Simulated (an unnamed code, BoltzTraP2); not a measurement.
## Strain and the band edges of CsNaBr2 (invented, alpha-NaFeO2 type)

Aim: how do the band edges of CsNaBr2 (invented, alpha-NaFeO2 type) move and split under small strains? The cell was relaxed beforehand at this level; its volume lies 2.8 % under that of the starting entry.

Program: the unnamed code. Level of theory: DFT PBEsol, scalar-relativistic, plane waves, PAW. Results are calculated unless marked as measured.

### Step 1. The structure

Symmetry: R-3m, No. 166, trigonal system. Conventional cell: a = 4.566 Å, b = 4.566 Å, c = 23.310 Å, α = 90.00°, β = 90.00°, γ = 120.00°. Nearest to Na lie 6 Br at 3.06 Å. Nearest to Cs lie 6 Br at 3.51 Å. Br has 3 Na at 3.06 Å and 3 Cs at 3.51 Å nearest. Farther neighbours and most contacts between anions are not listed.

### Step 2. Tighter thresholds

The runs that follow take small differences, which need a base closer to rest than an ordinary relaxation gives.

input.yaml

```yaml
crystal:
  lattice:
    - [2.2830543334, 1.3181222036, 7.7699795331]
    - [-2.2830543334, 1.3181222036, 7.7699795331]
    - [0.0, -2.6362438982, 7.7699796194]
  atoms:
    - { symbol: Na, position: [1.0, 0.0, 0.0] }
    - { symbol: Cs, position: [0.5, 0.5, 0.5] }
    - { symbol: Br, position: [0.2662742341, 0.2662742341, 0.2662742341] }
    - { symbol: Br, position: [0.7337257659, 0.7337257659, 0.7337257659] }
kpoints:
  mp_grid: { grid: [6, 6, 6] }
hamiltonian:
  xc: pbesol
scf:
  occupations: { method: fixed }
output:
  forces: true
  stress: true
  eigenvalues: true
relax:
  adjacent_minimum: "off"
  f_tol: 0.001
  max_steps: 60
  cell: { stress_tol: 0.01 }
```

Launch:

```console
dft run input.yaml --threads 2 --pin off --max-ram 5120MiB --backend cpu --events-out ev --progress --plain --runs-dir out
```

Numbers of over 12 decimals in the logs are rounded to 6 here.

The log of the run:

```text
[...]
cell:  # Å, volume = 140.4029 Å³
    - [2.282195, 1.317626, 7.781801]
    - [-2.282195, 1.317626, 7.781801]
    - [0, -2.635252, 7.781801]
  atoms:
    - { symbol: Na, position: [1.0, 0.0, 5.551115123125783e-17] }
    - { symbol: Cs, position: [0.500000, 0.500000, 0.500000] }
    - { symbol: Br, position: [0.266304, 0.266304, 0.266304] }
    - { symbol: Br, position: [0.733696, 0.733696, 0.733696] }
[key lines of the parts left out:]
SCF converged after 6 iterations
Free energy (F): -12541.143957 eV
Fermi energy:    1.856867 eV
P = ⅓ Tr σ = -0.0032 GPa (-0.032 kbar)
```

Wall time 12 s (2 threads of Arm Neoverse V2, shared host); peak memory 0.43 GiB; 23 s of CPU time.

Relaxation path:

```tsv
step	energy less that of the first step (eV)	largest force component (eV/Å)	pressure (GPa)	volume (Å³)
1	0.0000	0.0036	0.02	140.30
2	0.0000	0.0007	0.01	140.36
3	0.0000	0.0005	0.00	140.40
4*	0.0000	0.0005	0.00	140.40
```

Relaxation steps marked * repeat the geometry before them on a plane-wave basis chosen anew for their cell, so energy and pressure can jump there.

Forces are held to the 12 operations that the run works with; a distortion that breaks them can't arise in this run.

```tsv
conventional cell, symmetrised	before	after	change
a (Å)	4.566	4.564	-0.0 %
b (Å)	4.566	4.564	-0.0 %
c (Å)	23.310	23.345	+0.2 %
volume (Å³/atom)	35.07	35.10	+0.1 %
```

The relaxed structure:

```xyz
4
Lattice="2.2822 1.3176 7.7818 -2.2822 1.3176 7.7818 0.0000 -2.6353 7.7818" Properties=species:S:1:pos:R:3 pbc="T T T"
Na    2.2822    1.3176    7.7818
Cs    0.0000    0.0000   11.6727
Br    0.0000    0.0000    6.2170
Br    0.0000    0.0000   17.1284
```

Numbers from this step:

| Quantity | Value |
| --- | --- |
| free energy | -12541.1440 eV |
| pressure | -0.003210 GPa |
| energy per atom | -3135.2860 eV |
| volume per atom | 35.10 Å³ |
| VBM k | 0, 0, 0 |
| CBM k | 0, 0, 0 |
| gap on the ground-state mesh | 3.943 eV |
| direct gap on the ground-state mesh | 3.943 eV |

### Step 3. Effective masses

The curvature is taken from levels at small steps around each extremum, in 13 directions and at two step lengths.

input.yaml

```yaml
crystal:
  lattice:
    - [2.2821949649, 1.3176260472, 7.7818005972]
    - [-2.2821949649, 1.3176260472, 7.7818005972]
    - [0.0, -2.6352515848, 7.7818006835]
  atoms:
    - { symbol: Na, position: [1.0, 0.0, 0.0] }
    - { symbol: Cs, position: [0.5, 0.5, 0.5] }
    - { symbol: Br, position: [0.2663044792, 0.2663044792, 0.2663044792] }
    - { symbol: Br, position: [0.7336955208, 0.7336955208, 0.7336955208] }
kpoints:
  mp_grid: { grid: [6, 6, 6] }
hamiltonian:
  xc: pbesol
scf:
  occupations: { method: gaussian, width: 0.01 }
  n_extra_bands: 10
output:
  eigenvalues: true
  eigenstates:
    kpoints:
      - [0.0, 0.0, 0.0]
      - [0.002905781, -0.002905781, 0.0]
      - [0.001677654, 0.001677654, -0.003355307]
      - [0.009908096, 0.009908096, 0.009908096]
      - [0.003240978, -0.000868417, -0.00237256]
      - [0.000868417, -0.003240978, 0.00237256]
      - [0.009060779, 0.004951385, 0.007006082]
      - [-0.004951385, -0.009060779, -0.007006082]
      [... 204 more points cut here ...]
checkpoint:
  read: start.run
  write: ck
  compress: false
  write_wavefunctions: false
  write_every: 100000
```

The log of the run:

```text
Warning: checkpoint.read: basis.xc_grid differs: saved 2, current 1 (points along each axis for each point of the dense box; where the key is left out runs that use forces, runs that use the stress, dielectric runs by a finite field, finite-displacement phonons, runs of phonons.displacement_patterns under a GGA or a meta-GGA, phonons by method: dfpt, dielectric runs by the response, runs on support functions, runs on [...]
[...]
--- Band table (eV; the first three rows and the last of 32) ---
  k-point 0: bands = [... 12 lower, 1.3867, 1.7296, 1.7296, 1.8569, 5.8003, 7.6108, 8.0657, 8.6795, ... 6 higher]
  k-point 1: bands = [... 12 lower, 1.3225, 1.3862, 1.7054, 1.7348, 6.4857, 7.7135, 8.0960, 8.9490, ... 6 higher]
  k-point 2: bands = [... 12 lower, 1.1669, 1.1886, 1.6403, 1.6695, 7.1509, 7.6756, 9.0949, 9.1831, ... 6 higher]
  k-point 31: bands = [... 12 lower, 1.5208, 1.5208, 1.5866, 1.5866, 6.9752, 7.2093, 7.3736, 8.8596, ... 6 higher]
[key lines of the parts left out:]
SCF converged after 2 iterations
Free energy (F): -12541.144057 eV
Fermi energy:    3.828590 eV
```

The job ended after 18 s (2 threads; peak memory 0.6 GiB).

Numbers from this step:

```yaml
free_energy: -12541.1441 eV
gap: 3.943 eV
least_direct_gap_at_the_extrema: 3.943 eV
```

Principal masses from central differences at 0.008 and 0.03 1/Å; none where several bands meet, where no mass tensor could be fitted or where the gap at the point is too small for a parabola. Band extrema:

```tsv
band	point	k1	k2	k3	valleys in the zone	degeneracy	E - E_VBM (eV)	direct gap there (eV)	m1 (m_e)	m2 (m_e)	m3 (m_e)	DOS mass of one valley (m_e)	conductivity mass (m_e)	non-parabolicity (1/eV)
conduction	Γ	0	0	0	1	1	3.943	3.943	0.334	0.334	0.34	0.336	0.336	-
conduction	F	0	-0.5	-0.5	3	1	4.839	5.159	0.422	0.679	1.65	0.78	0.675	-
valence	Γ	0	0	0	1	1	0	3.943	0.554	1.81	1.81	1.22	1.03	-
valence	(0.25,0.39,0.64)	0.2477	0.3867	-0.361	12	1	-0.0961	5.519	0.798	2.44	7.97	2.49	1.68	-
```

The refined gap is 3.943 eV, within a few meV of the value on the ground-state mesh. Spin–orbit coupling is left out, and with these heavy atoms it can move the edges and change the masses.

### Step 4. Strained cell: uniform, +0.5 %

Uniform scaling of the cell gives the volume potentials and the stiffness against it.

The cell differs from the one that the last finished run ended in (a 8.216 → 8.257 Å, b 8.216 → 8.257 Å, c 8.216 → 8.257 Å).

input.yaml

```yaml
crystal:
  lattice:
    - [2.2936059398, 1.3242141775, 7.8207096002]
    - [-2.2936059398, 1.3242141775, 7.8207096002]
    - [0.0, -2.6484278428, 7.8207096869]
  atoms:
    - { symbol: Na, position: [1.0, 0.0, 0.0] }
    - { symbol: Cs, position: [0.5, 0.5, 0.5] }
    - { symbol: Br, position: [0.2663044792, 0.2663044792, 0.2663044792] }
    - { symbol: Br, position: [0.7336955208, 0.7336955208, 0.7336955208] }
kpoints:
  mp_grid: { grid: [6, 6, 6] }
hamiltonian:
  xc: pbesol
scf:
  occupations: { method: gaussian, width: 0.01 }
  n_extra_bands: 7
output:
  forces: true
  stress: true
  eigenvalues: true
  eigenstates: { kpoints: [[0.0, 0.0, 0.0], [0.0, 0.0, 0.0]] }
  write_potential: true
  volumetric_format: npy
relax:
  adjacent_minimum: "off"
  f_tol: 0.002
  max_steps: 30
```

The log of the run:

```text
[...]
--- Relaxed structure (3 steps of the walk, 3 accepted, 0 SCFs on fresh bases) ---
  F+E_penalty+E_count = -12541.14238052 eV   max|allowed force component| = 1.451e-5 eV/Å
  atoms:
    - { symbol: Na, position: [1.0, 1.1102230246251565e-16, 0.0] }
    - { symbol: Cs, position: [0.5, 0.5, 0.5] }
    - { symbol: Br, position: [0.266092, 0.266092, 0.266092] }
    - { symbol: Br, position: [0.733908, 0.733908, 0.733908] }
[key lines of the parts left out:]
SCF converged after 4 iterations
Free energy (F): -12541.142381 eV
Fermi energy:    3.694271 eV
P = ⅓ Tr σ = -0.2317 GPa (-2.317 kbar)
```

It took 10 s on 2 threads; peak memory 0.44 GiB.

No atom moved by 0.005 Å in the relaxation.

From the run's Fermi level; bands 1 to 16 are filled. Levels at the listed points:

```tsv
k1	k2	k3	band 14 (eV)	band 15 (eV)	band 16 (eV)	band 17 (eV)	band 18 (eV)	band 19 (eV)
0	0	0	-2.078	-2.078	-1.96	1.96	3.8	4.237
0	0	0	-2.078	-2.078	-1.96	1.96	3.8	4.237
```

The pressure is -0.23 GPa.

### Step 5. Strained cell: uniform, -0.5 %

The opposite sign, so that central differences cancel the even orders.

The cell differs from the one that the last finished run ended in (a 8.257 → 8.175 Å, b 8.257 → 8.175 Å, c 8.257 → 8.175 Å).

input.yaml: that of step 4 with these lines changed.

```diff
@@ -2,5 +2,5 @@
   lattice:
-    - [2.2936059398, 1.3242141775, 7.8207096002]
-    - [-2.2936059398, 1.3242141775, 7.8207096002]
-    - [0.0, -2.6484278428, 7.8207096869]
+    - [2.2707839901, 1.311037917, 7.7428915943]
+    - [-2.2707839901, 1.311037917, 7.7428915943]
+    - [0.0, -2.6220753269, 7.7428916801]
   atoms:
```

The log of the run:

```text
[...]
Crystal: 4 atoms, lattice volume = 138.307 Å³
Basis set: ecut = 420 eV, 2749 PW (Γ), FFT grids on a1−a2, a2, −a2+a3, exchange–correlation on 64×120×64 points (8 copies of the dense FFT grid, shifted against one another)
Bands: 23, of which v1, the nominal top of the filled ones, is band 16 counted from 1 (15 counted from 0)
Symmetry: 12 space group operations
[...]
--- Relaxed structure (3 steps of the walk, 3 accepted, 0 SCFs on fresh bases) ---
  F+E_penalty+E_count = -12541.14239549 eV   max|allowed force component| = 7.283e-6 eV/Å
  atoms:
    - { symbol: Na, position: [1.0, 0.0, 0.0] }
    - { symbol: Cs, position: [0.5, 0.5, 0.500000] }
    - { symbol: Br, position: [0.266498, 0.266498, 0.266498] }
    - { symbol: Br, position: [0.733502, 0.733502, 0.733502] }
[key lines of the parts left out:]
SCF converged after 4 iterations
Free energy (F): -12541.142395 eV
Fermi energy:    3.966103 eV
P = ⅓ Tr σ = 0.2453 GPa (2.453 kbar)
```

It took 10 s on 2 threads; peak memory 0.44 GiB.

No atom moved by 0.005 Å in the relaxation.

From the run's Fermi level; bands 1 to 16 are filled. Levels at the listed points:

```tsv
k1	k2	k3	band 14 (eV)	band 15 (eV)	band 16 (eV)	band 17 (eV)	band 18 (eV)	band 19 (eV)
0	0	0	-2.121	-2.121	-1.984	1.984	3.764	4.236
0	0	0	-2.121	-2.121	-1.984	1.984	3.764	4.236
```

The pressure is 0.25 GPa.

### Step 6. Strained cell: along x, +0.5 %

A stretch along x gives the potentials and stresses for that axis.

The cell differs from the one that the last finished run ended in (a 8.175 → 8.219 Å, b 8.175 → 8.219 Å, c 8.175 → 8.216 Å).

input.yaml: that of step 5 with these lines changed.

```diff
@@ -2,5 +2,5 @@
   lattice:
-    - [2.2707839901, 1.311037917, 7.7428915943]
-    - [-2.2707839901, 1.311037917, 7.7428915943]
-    - [0.0, -2.6220753269, 7.7428916801]
+    - [2.2936059398, 1.3176260472, 7.7818005972]
+    - [-2.2936059398, 1.3176260472, 7.7818005972]
+    - [0.0, -2.6352515848, 7.7818006835]
   atoms:
```

The log of the run:

```text
[...]
Crystal: 4 atoms, lattice volume = 141.105 Å³
Basis set: ecut = 420 eV, 2807 PW (Γ), FFT grids on a1−a2, a2, −a2+a3, exchange–correlation on 64×120×64 points (8 copies of the dense FFT grid, shifted against one another)
Bands: 23, of which v1, the nominal top of the filled ones, is band 16 counted from 1 (15 counted from 0)
Symmetry: 4 space group operations
[...]
--- Relaxed structure (3 steps of the walk, 3 accepted, 0 SCFs on fresh bases) ---
  F+E_penalty+E_count = -12541.14370356 eV   max|allowed force component| = 3.026e-6 eV/Å
  atoms:
    - { symbol: Na, position: [1.000000, -1.1102230246251565e-16, 5.551115123125783e-17] }
    - { symbol: Cs, position: [0.500000, 0.500000, 0.500000] }
    - { symbol: Br, position: [0.265800, 0.265800, 0.267164] }
    - { symbol: Br, position: [0.734200, 0.734200, 0.732836] }
[key lines of the parts left out:]
SCF converged after 4 iterations
Free energy (F): -12541.143704 eV
Fermi energy:    3.785002 eV
P = ⅓ Tr σ = -0.0759 GPa (-0.759 kbar)
```

Elapsed: 21 s, on 2 threads; peak memory 0.5 GiB.

Hardly anything moved in the relaxation; the energy changed by under 0.2 meV an atom.

From the run's Fermi level; bands 1 to 16 are filled. Levels at the listed points:

```tsv
k1	k2	k3	band 14 (eV)	band 15 (eV)	band 16 (eV)	band 17 (eV)	band 18 (eV)	band 19 (eV)
0	0	0	-2.098	-2.094	-1.967	1.967	3.796	4.235
0	0	0	-2.098	-2.094	-1.967	1.967	3.796	4.235
```

### Step 7. Strained cell: along x, -0.5 %

The opposite sign, so that central differences cancel the even orders.

The cell differs from the one that the last finished run ended in (γ 32.4 → 32.1°; other edges change by under 0.2 %).

input.yaml: that of step 6 with these lines changed.

```diff
@@ -2,4 +2,4 @@
   lattice:
-    - [2.2936059398, 1.3176260472, 7.7818005972]
-    - [-2.2936059398, 1.3176260472, 7.7818005972]
+    - [2.2707839901, 1.3176260472, 7.7818005972]
+    - [-2.2707839901, 1.3176260472, 7.7818005972]
     - [0.0, -2.6352515848, 7.7818006835]
```

The log of the run:

```text
[...]
Crystal: 4 atoms, lattice volume = 139.701 Å³
Basis set: ecut = 420 eV, 2783 PW (Γ), FFT grids on a1−a2, a2, −a2+a3, exchange–correlation on 64×120×64 points (8 copies of the dense FFT grid, shifted against one another)
Bands: 23, of which v1, the nominal top of the filled ones, is band 16 counted from 1 (15 counted from 0)
Symmetry: 4 space group operations
[...]
--- Relaxed structure (3 steps of the walk, 3 accepted, 0 SCFs on fresh bases) ---
  F+E_penalty+E_count = -12541.14373656 eV   max|allowed force component| = 3.232e-4 eV/Å
  atoms:
    - { symbol: Na, position: [1.000000, -1.1102230246251565e-16, -5.551115123125783e-17] }
    - { symbol: Cs, position: [0.500000, 0.500000, 0.5] }
    - { symbol: Br, position: [0.266787, 0.266787, 0.265423] }
    - { symbol: Br, position: [0.733213, 0.733213, 0.734577] }
[key lines of the parts left out:]
SCF converged after 4 iterations
Free energy (F): -12541.143737 eV
Fermi energy:    3.872360 eV
P = ⅓ Tr σ = 0.0731 GPa (0.731 kbar)
```

Wall time 20 s (2 threads); peak memory 0.51 GiB; 39 s of CPU time.

No atom moved by 0.005 Å in the relaxation.

From the run's Fermi level; bands 1 to 16 are filled. Levels at the listed points:

```tsv
k1	k2	k3	band 14 (eV)	band 15 (eV)	band 16 (eV)	band 17 (eV)	band 18 (eV)	band 19 (eV)
0	0	0	-2.104	-2.1	-1.977	1.977	3.769	4.239
0	0	0	-2.104	-2.1	-1.977	1.977	3.769	4.239
```

(Part 1 of 2 ends here.)

[Launcher and loader lines and one remark on files are left out of these logs.]

[Logs are printed without paths, hosts, clocks, repeated set-up lines and the standing remarks that a program may print on its own settings, such as how far it seeks lower states.]

[Hosts, paths, dates, database ids (printed as entryN), source tags and the programs' standing remarks are cut or masked in the printed files.]
